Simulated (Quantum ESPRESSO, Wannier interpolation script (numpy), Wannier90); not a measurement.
# Hall response across a series of ordered alloys, starting from FeNi, part 3 of 3

Aim: follow the Hall response as one element replaces the other on one lattice, starting from FeNi.

Quantum ESPRESSO and Wannier90; PBE, plane waves, spinors with spin–orbit coupling; Wannier interpolation.

So far. Step 9 (Sums over the zone): On the meshes from coarse to fine the spin Hall component z:xy at 300 K reads 216, 216 and 222 (hbar/e) S/cm. The last step changes it by about 3 %. Step 10 (The state with spin–orbit coupling, Quantum ESPRESSO): The run ends ferromagnetic, in the typed pattern.

**12. Interpolation on dense meshes**

Level of this step: Wannier interpolation of PBE plane-wave DFT on spinors with spin-orbit coupling, PseudoDojo norm-conserving fully relativistic potentials; rigid bands, intrinsic parts; majority spin along the axis (Wannier interpolation script (numpy)).

The same sums are made on Wannier90's model.

Input file berry.in:

```
seed = w
model = wannier90
reduce_mesh = true
fermi_energy = 18.50387
temperature = 300
threads = 8
electrons = 10
moments = 0.000 0.000 0.764
meshes = 49 49 49  105 105 105  154 154 154
outer_window = 9.16 59.9
frozen_window = 9.16 21.5
broadening = 0.2
plane = -0.5 -0.5 -0.0  1 0 0  0 1 0
plane_points = 61
node_window = 0.2
node_mesh = 14
```

Launch:

```
$ python berry.py berry.in
```

Output:

```text
Wannier interpolation of Berry-phase quantities

 bands 38, functions 18, k-points 343 (7 7 7), neighbours 8
 states in the outer window: 22 to 36; frozen: 10 to 12
 subspace: Omega_I = 10.5010 A^2 [...]; least singular value of the projections 2.44e-01; [...]; share on the trial orbitals 0.9724
 total spread 20.1292 A^2
   n      centre (A)                     spread (A^2)
   1    0.0000    0.0000    0.0000     1.8509
   2    0.0000    0.0000    0.0000     1.8616
   3    0.0000    0.0000    0.0000     1.9042
   4    0.0000    0.0000    0.0000     1.9165
   5    0.0000    0.0000    0.0000     1.9042
   6    0.0000    0.0000    0.0000     1.9165
[...]
sums are averaged over 16 operations of the point group (8 with time reversal)
 Fermi level of the model for 10 electrons at 300 K: 18.5193 eV (+15 meV from the typed one)
 model ready after 6 s

 anomalous Hall conductivity at the Fermi level (S/cm)
   mesh            T = 0: yz          zx          xy    |  T: yz          zx          xy       seconds   points summed
   49   49   49          0.0         0.0      2493.6  |         0.0         0.0      2162.4       8.6    117649
  105  105  105          0.0         0.0      2397.6  |         0.0         0.0      2242.2       7.2     98784
  154  154  154          0.0         0.0      2433.1  |         0.0         0.0      2235.6      20.4    286062
 mesh 49 49 49: spin Hall z:xy x:yz y:zx    1262.7    2205.8    2063.9; orbital     957.5    1095.4    1080.8; Nernst   0.000   0.000   1.362
 mesh 105 105 105: spin Hall z:xy x:yz y:zx    1288.7    2202.7    2062.3; orbital     977.0    1103.7    1073.1; Nernst   0.000   0.000   2.203
 mesh 154 154 154: spin Hall z:xy x:yz y:zx    1273.5    2203.7    2065.2; orbital     973.7    1101.8    1065.0; Nernst   0.000   0.000   1.763
 largest part removed by the averaging on the shifted mesh 49 49 49 (noise of model and mesh): ahc 23, shc 28, ohc 61

 at the Fermi level, T = 300 K: states below 10.000, density of states 1.659 /eV a cell
 anomalous Nernst conductivity yz zx xy (A/(m K)):     0.000     0.000     1.763
 plasma energies xx yy zz (eV):    6.664    6.664    6.639
 spin moment of the model (muB):    0.000    0.000    0.668
 orbital moment about the atoms (muB):   0.0000   0.0000   0.0574
 spin Hall conductivity ((hbar/e) S/cm); rows current, columns field
   x         0.0        0.0        0.0
             0.0        0.0     2203.7
             0.0    -2065.2        0.0
   y         0.0        0.0    -2203.7
             0.0        0.0        0.0
          2065.2        0.0        0.0
   z         0.0     1273.5        0.0
         -1273.5        0.0        0.0
             0.0        0.0        0.0
 orbital (atom-centred) Hall conductivity ((hbar/e) S/cm); rows current, columns field
   x         0.0        0.0        0.0
             0.0        0.0     1101.8
             0.0    -1065.0        0.0
   y         0.0        0.0    -1101.8
             0.0        0.0        0.0
          1065.0        0.0        0.0
   z         0.0      973.7        0.0
          -973.7        0.0        0.0
             0.0        0.0        0.0
[...]
curvature map on 61 x 61 points: largest |Omega| x y z (A^2)    12213.9    12213.9     2968.5

 touching points of neighbouring bands within 0.2 eV: 30 found (8 s; the search isn't exhaustive)
    k (fractional)              lower band  E-EF (eV)  Chern number
  -0.1022  -0.1022   0.2645       11      -0.030 line or unresolved
   0.4658   0.4670  -0.0672        8       0.029 line or unresolved
   0.1022   0.1022  -0.2645       11      -0.030 line or unresolved
  -0.3568  -0.3568   0.0000       11      -0.059       -1
   0.3568   0.3568   0.0000       11      -0.059       +1
  -0.3666  -0.3666  -0.2645       11      -0.030 line or unresolved
   0.3666   0.3666   0.2645       11      -0.030 line or unresolved
  -0.1022  -0.3666   0.0000       11      -0.030 line or unresolved
  -0.3666  -0.1022   0.0000       11      -0.030 line or unresolved
   0.1022   0.3666   0.0000       11      -0.030 line or unresolved
   0.3666   0.1022   0.0000       11      -0.030 line or unresolved
   0.3727   0.3727   0.0000       10      -0.031       -2
   0.4621  -0.4716  -0.0095        8       0.030 line or unresolved
  -0.4716   0.4621  -0.0095        8       0.030 line or unresolved
  -0.0493  -0.3620  -0.4113        9      -0.124 line or unresolved
  -0.3620  -0.0493  -0.4113        9      -0.124 line or unresolved
   0.4514  -0.0486  -0.5000        8       0.014       -1
  -0.0486   0.4514  -0.5000        8       0.014       -1
  -0.4514   0.0486   0.5000        8       0.014       +1
   0.0486  -0.4514   0.5000        8       0.014       +1
  -0.3727  -0.3727   0.0000       10      -0.031       +2
   0.4701  -0.4631   0.0070        8       0.030 line or unresolved
  -0.4631   0.4701   0.0070        8       0.030 line or unresolved
  -0.3947  -0.0339  -0.3824        9      -0.115       -1
  -0.0339  -0.3947  -0.3824        9      -0.115       -1
   0.3584  -0.0534   0.3050        9      -0.145 line or unresolved
  -0.0534   0.3584   0.3050        9      -0.145 line or unresolved
  -0.4759  -0.4594   0.0647        8       0.030 line or unresolved
  -0.0045  -0.3801  -0.3846        8      -0.074 line or unresolved
  -0.3801  -0.0045  -0.3846        8      -0.074 line or unresolved

 done after 53 s
```

Wall time 54 s (8 threads of Arm Neoverse V1, shared host); peak memory 0.4 GiB; 5.5 min of CPU time.

The model follows the run's bands within 1.5 eV of the Fermi energy to 18 meV r.m.s. and 181 meV at worst, inside the 50 and 400 meV that were set as limits.

On the meshes from coarse to fine the Hall conductivity along the spin axis at 300 K reads 2162, 2242 and 2236 S/cm. The last step changes it by under 1 %, so at the Fermi energy the sum has settled for this model.

On the meshes from coarse to fine the spin Hall component z:xy at 300 K reads 1263, 1289 and 1274 (hbar/e) S/cm. The last step changes it by about 1 %, so at the Fermi energy the sum has settled for this model.

**13. The runs together**

```tsv
run	Hall conductivity along the spin axis (S/cm)	spin Hall conductivity ((hbar/e) S/cm)	miss along the path near the Fermi energy, r.m.s. (eV)
share of Ni 1/2, layers	-156	116	0.0188
share of Ni 3/4	216	222	0.0068
share of Ni 1	2236	1274	0.0177
```

The runs together. Table of anomalous Hall conductivity by shift of the Fermi energy, zero at the neutral filling:

```tsv
shift of the Fermi energy (eV)	share of Ni 1/2, layers (S/cm)	share of Ni 3/4 (S/cm)	share of Ni 1 (S/cm)
-1.50	62.2	-1224	-1425
-1.40	686	-1097	-724
-1.30	369	534	-561
-1.20	-414	-436	-748
-1.10	-2562	-1844	-1170
-1.00	-3107	-3124	-1735
-0.90	-2521	-2074	-2367
-0.80	-1932	-716	-2646
-0.65	-794	-646	-1576
-0.55	-816	-874	-615
-0.45	-807	-198	-327
-0.35	-504	-336	-81
-0.25	-311	-426	266
-0.15	-236	-439	930
-0.05	-176	219	2125
0.00	-156	216	2236
0.05	-135	64.4	1913
0.15	-100	4.1	1362
0.25	-82	677	1038
0.35	-28.6	-645	632
0.45	52.8	-574	340
0.55	288	948	241
0.65	259	-170	188
0.80	482	-60.9	138
0.90	196	-464	116
1.00	-218	-83.1	98
1.10	301	484	84.1
1.20	499	614	73.1
1.30	188	261	64
1.40	-194	957	56.5
1.50	29.9	6959	50.1
```

**14. Results**

```json
{"Hall conductivity along the spin axis, share of Ni 1/2, layers": "-156 S/cm", "Hall conductivity along the spin axis, share of Ni 3/4": "216 S/cm, in doubt", "Hall conductivity along the spin axis, share of Ni 1": "2236 S/cm"}
```

What this shows: Along the series the Hall conductivity along the spin axis reads -156, 216? and 2236 S/cm (? marks a value in doubt); its largest size is found for share of Ni 1. The cells are built from the volumes of the elements and weren't relaxed. In doubt for share of Ni 1/2, layers: the spin Hall value (on the coarsest mesh the averaging over the point group removed a part that isn't small against it). In doubt for share of Ni 3/4: the Hall value (not converged in the mesh). The net moments of the self-consistent runs, an atom, are 1.69 μB (share of Ni 1/2, layers), 1.23 μB (share of Ni 3/4) and 0.72 μB (share of Ni 1). Only the intrinsic part is computed; wherever there are carriers, scattering adds side-jump and skew parts of either sign. The typed magnetic state was kept; it was not shown to be the lowest, and a real sample may order otherwise. The atoms were not relaxed.

[Logs and program files are shortened in this print: banners, set-up blocks, solver, clock and traceback lines can be left out without a mark of their own.]

[Logs are printed without paths, hosts, clocks, repeated set-up lines and the standing remarks that a program may print on its own settings, such as how far it seeks lower states.]

[Hosts, paths, dates, database ids (printed as entryN), source tags and the programs' standing remarks are cut or masked in the printed files.]

[Where a cell is said to come from a database of computed structures, the database is the Materials Project.]

[Lattice constants of own cells that a recipe calls measured were typed without a cited source.]

[This study's Quantum ESPRESSO runs used version 7.5.]
